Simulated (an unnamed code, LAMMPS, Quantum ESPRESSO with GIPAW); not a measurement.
# Melt-quench, DFT and GIPAW on a model fluorophosphate glass, part 2 of 3

LAMMPS, the unnamed code and Quantum ESPRESSO with GIPAW; PBE.

So far: Melt and quench; Relaxing the model.

## 3. Field gradients

Nuclei with spin above ½ feel the field gradient, which sets the width and offset of their lines. It is a ground-state property, so one SCF run gives it.

This step: DFT, PBE, plane waves, PAW, scalar-relativistic, field gradients; PAW set soft_1, on the relaxed atoms.

input.yaml reads:

```yaml
crystal:
  lattice:
    - [6.95972333, 0.3094453, -0.263819]
    - [0.3094453, 7.24671921, 0.73876144]
    - [-0.263819, 0.73876144, 8.31972271]
  atoms:
    - { symbol: P, position: [0.73438561, 0.64441478, 0.73483594] }
    - { symbol: P, position: [0.31470233, 0.79368323, 0.65863495] }
[... 22 atom lines left out ...]
    - { symbol: O, position: [0.0359446, 0.31473793, 0.67118135] }
    - { symbol: O, position: [0.37302917, 0.21957038, 0.79471713] }
    - { symbol: O, position: [0.19416864, -0.00510324, 0.65984117] }
    - { symbol: O, position: [0.68615815, 0.44960706, 0.80923377] }
    - { symbol: O, position: [0.84622181, 0.74450301, 0.84054065] }
    - { symbol: O, position: [0.10079599, 0.50956449, 0.39423512] }
  symmetry: { detect: false }
kpoints:
  mp_grid: { grid: [2, 2, 2] }
scf:
  occupations: { method: fixed }
hamiltonian:
  xc: pbe
  pseudopotentials: { kind: paw, frozen_core: stored, paw: { folder: soft_1 } }
output:
  forces: true
  stress: true
  efg: { quadrupole_moments_barn: { Al: 0.1466, Ca: -0.0408, O: -0.02558 } }
  write_density: true
  write_potential: true
  elf: true
  volumetric_format: npy
```

Run with:

```
$ dft run input.yaml --threads 8 --pin off --max-ram 16384MiB --backend cpu --events-out ev --progress --plain --runs-dir out
```

Log:

```text
[... set-up, SCF cycles and energies left out ...]
--- PAW observables at the nuclei: V_zz in 10²¹ V/m², potentials from the cell's mean, atoms counted from 1 ---
  atom   1  P  V_zz =    -8.188352   η = 0.3029   by run symmetry: not_imposed
            electrostatic potential = -1486.387286 V   contact ρ = none
  atom   2  P  V_zz =    +1.594363   η = 0.9195   by run symmetry: not_imposed
            electrostatic potential = -1483.681426 V   contact ρ = none
  atom   3  P  V_zz =    -7.852386   η = 0.3132   by run symmetry: not_imposed
            electrostatic potential = -1486.082422 V   contact ρ = none
  atom   4  P  V_zz =    -6.336672   η = 0.0902   by run symmetry: not_imposed
            electrostatic potential = -1485.522252 V   contact ρ = none
  atom   5  Al V_zz =    -2.168579   η = 0.9384   by run symmetry: not_imposed   C_q = -7.6871 MHz
            electrostatic potential = -1225.312507 V   contact ρ = none
  atom   6  Ca V_zz =    +5.288782   η = 0.2839   by run symmetry: not_imposed   C_q = -5.2176 MHz
            electrostatic potential = -2212.268798 V   contact ρ = none
  atom   7  Ca V_zz =    +3.564843   η = 0.9803   by run symmetry: not_imposed   C_q = -3.5169 MHz
            electrostatic potential = -2212.303237 V   contact ρ = none
  atom   8  Ca V_zz =    -7.187994   η = 0.9401   by run symmetry: not_imposed   C_q = +7.0912 MHz
            electrostatic potential = -2212.194625 V   contact ρ = none
  atom   9  Ca V_zz =    +3.734936   η = 0.6622   by run symmetry: not_imposed   C_q = -3.6847 MHz
            electrostatic potential = -2212.584796 V   contact ρ = none
  atom  10  F  V_zz =    -1.266927   η = 0.8027   by run symmetry: not_imposed
            electrostatic potential = -736.693406 V   contact ρ = none
  atom  11  F  V_zz =   +19.574770   η = 0.0866   by run symmetry: not_imposed
            electrostatic potential = -734.185265 V   contact ρ = none
  atom  12  F  V_zz =    -2.151582   η = 0.6118   by run symmetry: not_imposed
            electrostatic potential = -736.741142 V   contact ρ = none
  atom  13  F  V_zz =    -1.759627   η = 0.9390   by run symmetry: not_imposed
            electrostatic potential = -736.716494 V   contact ρ = none
  atom  14  F  V_zz =    +8.864431   η = 0.1037   by run symmetry: not_imposed
            electrostatic potential = -736.473166 V   contact ρ = none
  atom  15  F  V_zz =    -2.102540   η = 0.9111   by run symmetry: not_imposed
            electrostatic potential = -736.886938 V   contact ρ = none
  atom  16  F  V_zz =    +7.556476   η = 0.6696   by run symmetry: not_imposed
            electrostatic potential = -736.931876 V   contact ρ = none
  atom  17  F  V_zz =    +8.422827   η = 0.1395   by run symmetry: not_imposed
            electrostatic potential = -736.388190 V   contact ρ = none
  atom  18  F  V_zz =    -2.743560   η = 0.8440   by run symmetry: not_imposed
            electrostatic potential = -737.116873 V   contact ρ = none
  atom  19  F  V_zz =    -3.363243   η = 0.5833   by run symmetry: not_imposed
            electrostatic potential = -737.086655 V   contact ρ = none
  atom  20  F  V_zz =   +19.146395   η = 0.0115   by run symmetry: not_imposed
            electrostatic potential = -733.981674 V   contact ρ = none
  atom  21  O  V_zz =   +15.760392   η = 0.1723   by run symmetry: not_imposed   C_q = -9.7481 MHz
            electrostatic potential = -616.715036 V   contact ρ = none
  atom  22  O  V_zz =    +9.199519   η = 0.2553   by run symmetry: not_imposed   C_q = -5.6901 MHz
            electrostatic potential = -618.904421 V   contact ρ = none
  atom  23  O  V_zz =   +14.106694   η = 0.4996   by run symmetry: not_imposed   C_q = -8.7253 MHz
            electrostatic potential = -616.980054 V   contact ρ = none
  atom  24  O  V_zz =   +15.936724   η = 0.2958   by run symmetry: not_imposed   C_q = -9.8572 MHz
            electrostatic potential = -617.009316 V   contact ρ = none
  atom  25  O  V_zz =   +15.213952   η = 0.2760   by run symmetry: not_imposed   C_q = -9.4102 MHz
            electrostatic potential = -616.791458 V   contact ρ = none
  atom  26  O  V_zz =   +10.411302   η = 0.2216   by run symmetry: not_imposed   C_q = -6.4396 MHz
            electrostatic potential = -618.579039 V   contact ρ = none
  atom  27  O  V_zz =   +15.834771   η = 0.2276   by run symmetry: not_imposed   C_q = -9.7941 MHz
            electrostatic potential = -616.908300 V   contact ρ = none
  atom  28  O  V_zz =   +10.404817   η = 0.1768   by run symmetry: not_imposed   C_q = -6.4356 MHz
            electrostatic potential = -618.638280 V   contact ρ = none
  atom  29  O  V_zz =    +9.026248   η = 0.1987   by run symmetry: not_imposed   C_q = -5.5829 MHz
            electrostatic potential = -619.429550 V   contact ρ = none
  atom  30  O  V_zz =    +8.898831   η = 0.0325   by run symmetry: not_imposed   C_q = -5.5041 MHz
            electrostatic potential = -618.726882 V   contact ρ = none
--- Band table (eV; the first three rows and the last of 8) ---
[...]
```

The job ended after 3 s (8 threads of AMD EPYC 9B45 (Zen 5), shared host; peak memory 2 GiB; 21 s of CPU time).

The largest coupling is 9.9 MHz, on O24 (bridging P-O-P).

## 4. The SCF step for GIPAW

The magnetic response is built on the occupied wave functions of its own program, converged tightly since errors pass straight into the currents.

A patched development version of Quantum ESPRESSO. The PAW files were made with ld1.x from the pslibrary 1.0.0 recipes, with GIPAW reconstruction switched on.

run_scf.py reads:

```
from ase import Atoms
from ase.calculators.espresso import Espresso, EspressoProfile

atoms = Atoms(
    ['P', 'P', 'P', 'P', 'Al', 'Ca', 'Ca', 'Ca', 'Ca', 'F', 'F', 'F', 'F', 'F', 'F', 'F', 'F', 'F', 'F', 'F', 'O', 'O', 'O', 'O', 'O', 'O', 'O', 'O', 'O', 'O'],
    cell=[
        [6.95972333, 0.30944530, -0.26381900],
        [0.30944530, 7.24671921, 0.73876144],
        [-0.26381900, 0.73876144, 8.31972271],
    ],
    scaled_positions=[
        [0.73438561, 0.64441478, 0.73483594],
        [0.31470233, 0.79368323, 0.65863495],
        [0.18110942, 0.14419261, 0.78167166],
        [0.05365184, 0.51637324, 0.56279006],
        [0.61494667, 0.24323739, 0.73136627],
        [0.58904766, 0.99082624, 0.18515610],
        [0.47054662, 0.48344868, 0.25070304],
        [0.03377264, 0.23323603, 0.18334975],
        [0.01523911, 0.76274408, 0.09167852],
        [-0.07686743, 0.95808354, 0.25296628],
        [0.27267207, 0.83925837, 0.46510491],
        [0.35320699, 0.18171632, 0.26222857],
        [1.16521831, 0.48776657, 1.07350392],
        [0.69063745, 0.09681570, -0.06934624],
        [0.71530899, 0.28938553, 0.20270552],
        [0.73451778, 0.09976627, 0.62485138],
        [0.51842519, 0.39825351, 0.53677744],
        [0.71475722, 0.68746296, 0.18540456],
        [0.33726751, 0.79071522, 0.17415970],
        [0.35541559, 0.75308502, 0.85477247],
        [0.19810124, 0.60727653, 0.67646445],
        [0.09132895, 0.07633941, 0.93560828],
        [0.84948678, 0.62534117, 0.57034439],
        [0.54265811, 0.76734394, 0.63494189],
        [0.03594460, 0.31473793, 0.67118135],
        [0.37302917, 0.21957038, 0.79471713],
        [0.19416864, -0.00510324, 0.65984117],
        [0.68615815, 0.44960706, 0.80923377],
        [0.84622181, 0.74450301, 0.84054065],
        [0.10079599, 0.50956449, 0.39423512],
    ],
    pbc=True,
)
atoms.calc = Espresso(
    profile=EspressoProfile(command='mpirun -np 8 pw.x -nk 2', pseudo_dir='./'),
    pseudopotentials={
        'P': 'P.pbe-n-kjpaw_psl.1.0.0-gipaw.UPF',
        'Al': 'Al.pbe-n-kjpaw_psl.1.0.0-gipaw.UPF',
        'Ca': 'Ca.pbe-spn-kjpaw_psl.1.0.0-gipaw.UPF',
        'F': 'F.pbe-n-kjpaw_psl.1.0.0-gipaw.UPF',
        'O': 'O.pbe-n-kjpaw_psl.1.0.0-gipaw.UPF',
    },
    input_data={
        'control': {'calculation': 'scf', 'prefix': 'x', 'outdir': './tmp/'},
        'system': {'ecutwfc': 50, 'ecutrho': 330, 'nbnd': 100, 'nosym': True},
        'electrons': {'conv_thr': 1.0e-09, 'mixing_beta': 0.7, 'electron_maxstep': 100},
    },
    kpts=(2, 2, 2),
    koffset=(1, 1, 1),
)
print('energy', atoms.get_potential_energy(), 'eV')
```

Run with:

```
$ python run_scf.py
```

Log:

```text
Warning: card &CELL ignored
Warning: card &FCP ignored
Warning: card &RISM ignored

     bravais-lattice index     =            0
     lattice parameter (alat)  =      13.1744  a.u.
     unit-cell volume          =    2796.4187 (a.u.)^3
     number of atoms/cell      =           30
     number of atomic types    =            5
     number of electrons       =       200.00
     number of Kohn-Sham states=          100
     kinetic-energy cutoff     =      50.0000  Ry
     charge density cutoff     =     330.0000  Ry
     scf convergence threshold =      1.0E-09
     mixing beta               =       0.7000
     number of iterations used =            8  plain     mixing
     Exchange-correlation= SLA-PW-PBX-PBC
                           (   1   4   3   4   0   0   0)
[...]
P                 5.00    30.97376     P ( 1.00)
     Al                3.00    26.98154     Al( 1.00)
     Ca               10.00    40.07800     Ca( 1.00)
     F                 7.00    18.99840     F ( 1.00)
     O                 6.00    15.99900     O ( 1.00)

     No symmetry found
[...]
number of k points=     4
[...]
Dense  grid:   283047 G-vectors     FFT dimensions: (  80,  80,  96)

     Smooth grid:   133547 G-vectors     FFT dimensions: (  60,  64,  72)

     Check: negative core charge=   -0.000003

     Initial potential from superposition of free atoms

     starting charge     199.9776, renormalised to     200.0000
     Starting wfcs are  136 randomized atomic wfcs

     Self-consistent Calculation

     iteration #  1     ecut=    50.00 Ry     beta= 0.70
     Davidson diagonalization with overlap
     ethr =  1.00E-02,  avg # of iterations =  2.0

     total energy              =   -1863.24391486 Ry
     estimated scf accuracy    <       7.72501628 Ry

     iteration #  2     ecut=    50.00 Ry     beta= 0.70
     Davidson diagonalization with overlap
     ethr =  3.86E-03,  avg # of iterations =  7.8

     total energy              =   -1867.28423597 Ry
     estimated scf accuracy    <       7.79163771 Ry

     iteration #  3     ecut=    50.00 Ry     beta= 0.70
     Davidson diagonalization with overlap
     ethr =  3.86E-03,  avg # of iterations =  2.0

     total energy              =   -1867.75640590 Ry
     estimated scf accuracy    <       1.36552577 Ry

     iteration #  4     ecut=    50.00 Ry     beta= 0.70
     Davidson diagonalization with overlap
     ethr =  6.83E-04,  avg # of iterations =  5.2

     total energy              =   -1868.45854802 Ry
     estimated scf accuracy    <       0.13610921 Ry

     iteration #  5     ecut=    50.00 Ry     beta= 0.70
     Davidson diagonalization with overlap
     ethr =  6.81E-05,  avg # of iterations =  5.8

     total energy              =   -1868.51253011 Ry
     estimated scf accuracy    <       0.04196845 Ry

     iteration #  6     ecut=    50.00 Ry     beta= 0.70
     Davidson diagonalization with overlap
     ethr =  2.10E-05,  avg # of iterations =  3.5

     total energy              =   -1868.51156089 Ry
     estimated scf accuracy    <       0.03954666 Ry

[...]
total energy              =   -1868.51274221 Ry
[...]
iteration # 19     ecut=    50.00 Ry     beta= 0.70
     Davidson diagonalization with overlap
     ethr =  1.82E-12,  avg # of iterations =  8.8

     total energy              =   -1868.51274222 Ry
     estimated scf accuracy    <          1.7E-09 Ry

     iteration # 20     ecut=    50.00 Ry     beta= 0.70
     Davidson diagonalization with overlap
     ethr =  8.71E-13,  avg # of iterations =  3.2

     total energy              =   -1868.51274222 Ry
     estimated scf accuracy    <          1.5E-09 Ry

     iteration # 21     ecut=    50.00 Ry     beta= 0.70
     Davidson diagonalization with overlap
     ethr =  7.28E-13,  avg # of iterations =  6.0

     End of self-consistent calculation
     [one-electron energies left out]

!    total energy              =   -1868.51274222 Ry
     total all-electron energy =    -12371.402149 Ry
     estimated scf accuracy    <          3.6E-10 Ry

     The total energy is the sum of the following terms:
     one-electron contribution =    -600.36526660 Ry
     hartree contribution      =     408.02817764 Ry
     xc contribution           =    -251.29181261 Ry
     ewald contribution        =    -763.66298639 Ry
     one-center paw contrib.   =    -661.22085425 Ry

     convergence has been achieved in  21 iterations
[...]
JOB DONE.
```

(Continued in part 3 of 3.)

[Banner, clock, file and message-heading lines were taken out of the pw.x and gipaw.x logs.]

[Logs are printed without paths, hosts, clocks, repeated set-up lines and the standing remarks that a program may print on its own settings, such as how far it seeks lower states.]

[Hosts, paths, dates, database ids (printed as entryN), source tags and the programs' standing remarks are cut or masked in the printed files.]

[Where a shifted k mesh is named, it is that of the shielding runs; field gradients and relaxations by the unnamed code can have run on the unshifted mesh.]

[This study's Quantum ESPRESSO runs used a patched development version (8.0dev).]
